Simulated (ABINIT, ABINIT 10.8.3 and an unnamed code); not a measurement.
# AlGaP2 (zincblende [001] superlattice) (P-4m2): one GW calculation in two programs

Wanted: a cross-check of GW on AlGaP2 (zincblende [001] superlattice) (P-4m2) between programs and kinds of potentials.

Program: ABINIT 10.8.3 and the unnamed code. Level of theory: LDA and many-body steps on it, plane waves. Results are calculated unless marked as measured.

The structure was built from a prototype and need not be the compound's stable phase.

## (1) The structure

The structure is tetragonal, space group P-4m2 (No. 115). The conventional cell has a = 3.831 Å, b = 3.831 Å, c = 10.812 Å, α = 90.00°, β = 90.00°, γ = 90.00°. Nearest to Ga lie 4 P at 2.34 Å. Nearest to P lie 4 Ga at 2.34 Å. P has 2 Ga at 2.34 Å and 2 Al at 2.35 Å nearest. Nearest to Al lie 4 P at 2.35 Å. Nearest to P lie 4 Al at 2.35 Å. It derives from GaP. Farther neighbours are not listed.

The structure was relaxed with LDA. The structure type comes from a generator and need not be one that this composition takes. The runs that relaxed it are not among those shown.

## (2) Empty states on the mesh, 4×4×1 mesh, 495 bands

This step: ABINIT 10.8.3; DFT, LDA, plane waves, norm-conserving pseudopotentials.

The sums over transitions need many empty states on a uniform mesh; this step solves for them.

The input, run.abi:

```
acell 3*1.0 Angstrom
rprim 
  3.830688026616 0.000000000000 0.000000000000
  0.000000000000 3.830688026616 0.000000000000
  0.000000000000 0.000000000000 10.811721954757
ntypat 3
znucl 31 15 13
natom 8
typat 1 2 1 2 3 2 3 2
xred 
  -0.000000000000 0.000000000000 0.063441387724
  0.500000000000 0.000000000000 0.187500000000
  0.500000000000 0.500000000000 0.311558612276
  -0.000000000000 0.500000000000 0.436103697688
  -0.000000000000 0.000000000000 0.561612115220
  0.500000000000 0.000000000000 0.687500000000
  0.500000000000 0.500000000000 0.813387884780
  -0.000000000000 0.500000000000 0.938896302312
pp_dirpath "pseudos"
pseudos "Ga.upf, P.upf, Al.upf"
ecut 45
ngkpt 4 4 1
nshiftk 1
shiftk 0 0 0
kptopt 1
chksymbreak 0
iscf -2
irdden 1
istwfk *1
nband 495
nbdbuf 44
tolwfr 1e-09
nstep 60
prtvol 0
indata_prefix "in"
outdata_prefix "out"
tmpdata_prefix "tmp"
```

Launch:

```
OMP_NUM_THREADS=1 mpirun -n 4 abinit run.abi > log
```

Numbers of over 12 decimals in the logs are rounded to 6 here.

Output:

```text
.Version 10.8.3 of ABINIT. v10.8.2 released Aug 2026.

 Symmetries : space group P-4 m 2 (#115); Bravais tP (primitive tetrag.)
[... echo of the input left out ...]
== DATASET  1 ==================================================================
-   mpi_nproc: 4, omp_nthreads: 1 (-1 if OMP is not activated)

--- !DatasetInfo
iteration_state: {dtset: 1, }
dimensions: {natom: 8, nkpt: 6, mband: 495, nsppol: 1, nspinor: 1, nspden: 1, mpw: 15521, }
cutoff_energies: {ecut:  45.0, pawecutdg:  -1.0, }
[...]
3.96689    3.96690    3.97152    3.97990    3.97990    3.98268    3.99794    3.99796
   4.00355    4.01046    4.01058    4.03583    4.03675    4.03751    4.03802    4.04191
   4.04279    4.04530    4.07158    4.07363    4.07566    4.07923    4.09070
 prteigrs : prtvol=0 or 1, do not print more k-points.

== END DATASET(S) ==============================================================
================================================================================

 -outvars: echo values of variables after computation  --------
            nband         495
             nkpt           6
          spgroup         115
 [... the other variables as echoed above ...]

 Calculation completed.
```

Wall time 23 min (4 MPI ranks of Arm Neoverse V1, shared host); peak memory 1.3 GiB.

Numbers from this step:

- gap: 1.370 eV
- k of the valence top: 0, 0, 0
- k of the conduction bottom: 0.5, 0.5, 0
- least direct gap: 1.387 eV
- k points computed: 6
- lowest point of the top converged band, above the valence top: 98.4353 eV

On this mesh the gap is 1.370 eV.

The density comes from a self-consistent run that is not shown.

## (3) Screening, 4×4×1 mesh, 204 bands, screening to 141.5 eV

The RPA dielectric matrix is built and inverted for each q.

This step: RPA screening on LDA, plane waves, norm-conserving pseudopotentials.

run.abi, as its differences from that of step 2:

```diff
@@ -26,10 +26,11 @@
 chksymbreak 0
-iscf -2
-irdden 1
 istwfk *1
-nband 495
-nbdbuf 44
-tolwfr 1e-09
-nstep 60
-prtvol 0
+occopt 1
+irdwfk 1
+optdriver 3
+nband 204
+ecuteps 5.2
+inclvkb 2
+awtr 1
+symchi 1
 indata_prefix "in"
```

Output:

```text
.Version 10.8.3 of ABINIT. v10.8.2 released Aug 2026.

 Symmetries : space group P-4 m 2 (#115); Bravais tP (primitive tetrag.)
[... echo of the input left out ...]
== DATASET  1 ==================================================================
-   mpi_nproc: 4, omp_nthreads: 1 (-1 if OMP is not activated)

--- !DatasetInfo
iteration_state: {dtset: 1, }
dimensions: {natom: 8, nkpt: 6, mband: 204, nsppol: 1, nspinor: 1, nspden: 1, mpw: 15521, }
cutoff_energies: {ecut:  45.0, pawecutdg:  -1.0, }
electrons: {nelect:   6.80000000E+01, charge:   0.00000000E+00, occopt:   1.00000000E+00, tsmear:   1.00000000E-02, }

 SCREENING: Calculation of the susceptibility and dielectric matrices

 Based on a program developped by R.W. Godby, V. Olevano, G. Onida, and L. Reining.
 Incorporated in ABINIT by V. Olevano, G.-M. Rignanese, and M. Torrent.
.Using double precision arithmetic ; gwpc =  8

[... cell and pseudopotentials left out ...]
--------------------------------------------------------------------------------

 ==== K-mesh for the wavefunctions ====
 Number of points in the irreducible wedge :     6
[... list of points left out ...]
 Together with  8 symmetry operations and time-reversal symmetry
 yields    16 points in the full Brillouin Zone.

 ==== Q-mesh for the screening function ====
 Number of points in the irreducible wedge :     6
[... list of points left out ...]
 Together with  8 symmetry operations and time-reversal symmetry
 yields    16 points in the full Brillouin Zone.

 setmesh: FFT mesh size selected  =    40x   40x   96
          total number of points  =       153600

 vcoul_init : cutoff-mode = AUXILIARY_FUNCTION
 q-points for optical limit:   1
     1)      0.000010    0.000020    0.000030

- screening: taking advantage of time-reversal symmetry
- Maximum band index for partially occupied states nbvw = 34
- Remaining bands to be divided among processors   nbcw = 170
- Number of bands treated by each node ~42

 Number of electrons calculated from density =   68.0000; Expected =   68.0000
 average of density, n =  0.063513
 r_s =    1.5548
 omega_plasma =   24.3101 [eV]

 calculating chi0 at frequencies [eV] :
  1    0.000000E+00    0.000000E+00
  2    0.000000E+00    2.431014E+01

--------------------------------------------------------------------------------
  q-point number  1        q = ( 0.000000, 0.000000, 0.000000) [r.l.u.]
--------------------------------------------------------------------------------
[... chi0 elements left out ...]
 For q-point:  0.000010 0.000020 0.000030
  dielectric constant =  11.7711
  dielectric constant without local fields =  13.1545

  Average fulfillment of the sum rule on Im[epsilon] for q-point    1 :     47.14  [%]
[... wings left out ...]
  q-point number  2        q = ( 0.250000, 0.000000, 0.000000) [r.l.u.]
--------------------------------------------------------------------------------
[... chi0 elements left out ...]
  Average fulfillment of the sum rule on Im[epsilon] for q-point    2 :     48.42  [%]

 [... 4 further q-points ...]
```

It took 7.4 min on 4 MPI ranks; peak memory 5.6 GiB; 30 min of CPU time.

This step gave:

```
ε∞ with local fields, on this mesh, along the program's q direction : 11.77
the same without local fields                                       : 13.15
plasma frequency                                                    : 24.31 eV
plane waves in the screening matrix                                 : 617
```

Local fields lower ε∞ by 11 %. On a Γ-centred mesh this coarse the value itself is usually too large, while a short band sum pulls it down.

## (4) ABINIT, norm-conserving, Godby-Needs plasmon pole

The self-energy is evaluated for the states that the input lists, and the levels follow from it, in one-shot runs by the linearised quasiparticle equation.

This step: G0W0 on LDA, plane waves, norm-conserving pseudopotentials.

run.abi, as its differences from that of step 3:

```diff
@@ -29,8 +29,17 @@
 irdwfk 1
-optdriver 3
+optdriver 4
 nband 204
+gwcalctyp 0
+ecutsigx 45
+symsigma 1
+nkptgw 2
+kptgw 
+  0.0000000000 0.0000000000 0.0000000000
+  0.5000000000 0.5000000000 0.0000000000
+bdgw 
+  33 36
+  33 36
 ecuteps 5.2
-inclvkb 2
-awtr 1
-symchi 1
+irdscr 1
+ppmodel 1
 indata_prefix "in"
```

Output:

```text
.Version 10.8.3 of ABINIT. v10.8.2 released Aug 2026.

 Symmetries : space group P-4 m 2 (#115); Bravais tP (primitive tetrag.)
[... echo of the input left out ...]
== DATASET  1 ==================================================================
-   mpi_nproc: 4, omp_nthreads: 1 (-1 if OMP is not activated)

--- !DatasetInfo
iteration_state: {dtset: 1, }
dimensions: {natom: 8, nkpt: 6, mband: 204, nsppol: 1, nspinor: 1, nspden: 1, mpw: 15521, }
cutoff_energies: {ecut:  45.0, pawecutdg:  -1.0, }
electrons: {nelect:   6.80000000E+01, charge:   0.00000000E+00, occopt:   1.00000000E+00, tsmear:   1.00000000E-02, }

 SIGMA: Calculation of the GW corrections

 Based on a program developped by R.W. Godby, V. Olevano, G. Onida, and L. Reining.
 Incorporated in ABINIT by V. Olevano, G.-M. Rignanese, and M. Torrent.
.Using double precision arithmetic ; gwpc =  8

[... cell and pseudopotentials left out ...]
--------------------------------------------------------------------------------

 ==== K-mesh for the wavefunctions ====
 Number of points in the irreducible wedge :     6
[... list of points left out ...]
 Together with  8 symmetry operations and time-reversal symmetry
 yields    16 points in the full Brillouin Zone.

 ==== Q-mesh for screening function ====
 Number of points in the irreducible wedge :     6
[... list of points left out ...]
 Together with  8 symmetry operations and time-reversal symmetry
 yields    16 points in the full Brillouin Zone.

 vcoul_init : cutoff-mode = AUXILIARY_FUNCTION
 q-points for optical limit:   1
     1)      0.000010    0.000020    0.000030
 setmesh: FFT mesh size selected  =    48x   48x  128
          total number of points  =       294912

 Number of electrons calculated from density =   68.0000; Expected =   68.0000
 average of density, n =  0.063513
 r_s =    1.5548
 omega_plasma =   24.3101 [eV]

 === KS Band Gaps ===
  >>>> For spin  1
   Minimum direct gap =   1.3873 [eV], located at k-point      :   0.0000  0.0000  0.0000
   Fundamental gap    =   1.3699 [eV], Top of valence bands at :   0.0000  0.0000  0.0000
                                       Bottom of conduction at :   0.5000  0.5000  0.0000
 SIGMA fundamental parameters:
 PLASMON POLE MODEL  1
 number of plane-waves for SigmaX                15521
 number of plane-waves for SigmaC and W            617
 number of plane-waves for wavefunctions         15521
 number of bands                                   204
 number of independent spin polarizations            1
 number of spinorial components                      1
 number of k-points in IBZ                           6
 number of q-points in IBZ                           6
 number of symmetry operations                       8
 number of k-points in BZ                           16
 number of q-points in BZ                           16
 number of frequencies for dSigma/dE                 9
 frequency step for dSigma/dE [eV]                0.25
 number of omega for Sigma on real axis              0
 max omega for Sigma on real axis  [eV]           0.00
 zcut for avoiding poles [eV]                     0.10

 EPSILON^-1 parameters (SCR file):
 dimension of the eps^-1 matrix on file            617
 dimension of the eps^-1 matrix used               617
 number of plane-waves for wavefunctions         15521
 number of bands                                   204
 number of q-points in IBZ                           6
 number of frequencies                               2
 number of real frequencies                          1
 number of imag frequencies                          1

 matrix elements of self-energy operator (all in [eV])

 Perturbative Calculation

--- !SelfEnergy_ee
iteration_state: {dtset: 1, }
kpoint     : [   0.000,    0.000,    0.000, ]
spin       : 1
KS_gap     :    1.387
QP_gap     :    2.143
Delta_QP_KS:    0.756
data: !SigmaeeData |
     Band     E0 <VxcDFT>   SigX SigC(E0)      Z dSigC/dE  Sig(E)    E-E0       E
       33   4.829 -12.652 -14.729   1.514   0.774  -0.291 -13.088  -0.437   4.392
       34   4.829 -12.652 -14.729   1.514   0.774  -0.291 -13.088  -0.437   4.392
       35   6.216  -9.224  -5.205  -3.620   0.800  -0.250  -8.905   0.319   6.535
       36   6.706 -10.703  -6.440  -3.601   0.795  -0.257 -10.177   0.526   7.232

--- !SelfEnergy_ee
iteration_state: {dtset: 1, }
kpoint     : [   0.500,    0.500,    0.000, ]
spin       : 1
KS_gap     :    3.850
QP_gap     :    4.692
Delta_QP_KS:    0.843
data: !SigmaeeData |
     Band     E0 <VxcDFT>   SigX SigC(E0)      Z dSigC/dE  Sig(E)    E-E0       E
       33   2.349 -11.437 -14.336   2.218   0.765  -0.308 -11.958  -0.521   1.828
       34   2.349 -11.437 -14.336   2.218   0.765  -0.308 -11.958  -0.521   1.828
       35   6.199  -9.232  -5.271  -3.559   0.800  -0.250  -8.911   0.322   6.521
       36   6.246  -9.319  -5.351  -3.566   0.800  -0.250  -8.997   0.321   6.568

== END DATASET(S) ==============================================================
================================================================================

 -outvars: echo values of variables after computation  --------
           etotal      0.0000000000E+00
            nband         204
             nkpt           6
          spgroup         115
 [... the other variables as echoed above ...]

 Calculation completed.
```

Elapsed: 56 s, on 4 MPI ranks; peak memory 4.2 GiB.

This step gave:

```
G0W0 gap on the points computed              : 2.129 eV
starting gap on the mesh                     : 1.370 eV
k of the valence top                         : 0, 0, 0
k of the conduction bottom                   : 0.5, 0.5, 0
Z at the valence top                         : 0.774
Z at the conduction bottom                   : 0.8
least direct G0W0 gap on the computed points : 2.143 eV
```

The gap on the mesh goes from 1.37 eV to 2.13 eV, a correction of +0.76 eV.

[end of part 1 of 2]

[Paths, hosts, dates, memory and timing lines, banners, echoed tables and standing remarks are left out of the program output.]

[Logs are printed without paths, hosts, clocks, repeated set-up lines and the standing remarks that a program may print on its own settings, such as how far it seeks lower states.]

[Runs of the session that timed out or met a known fault of the program may be left out.]

[Hosts, paths, dates, database ids (printed as entryN), source tags and the programs' standing remarks are cut or masked in the printed files.]

[G0W0 gaps are taken among the corrected bands and points alone; a level outside them can change the order at an edge.]

[Where the unnamed code stands beside ABINIT at settings called matched, ABINIT's density can come from a denser mesh and the files from another edition; pairs whose starting gaps differed by over 0.03 eV were left out, so agreement reads better than it is.]
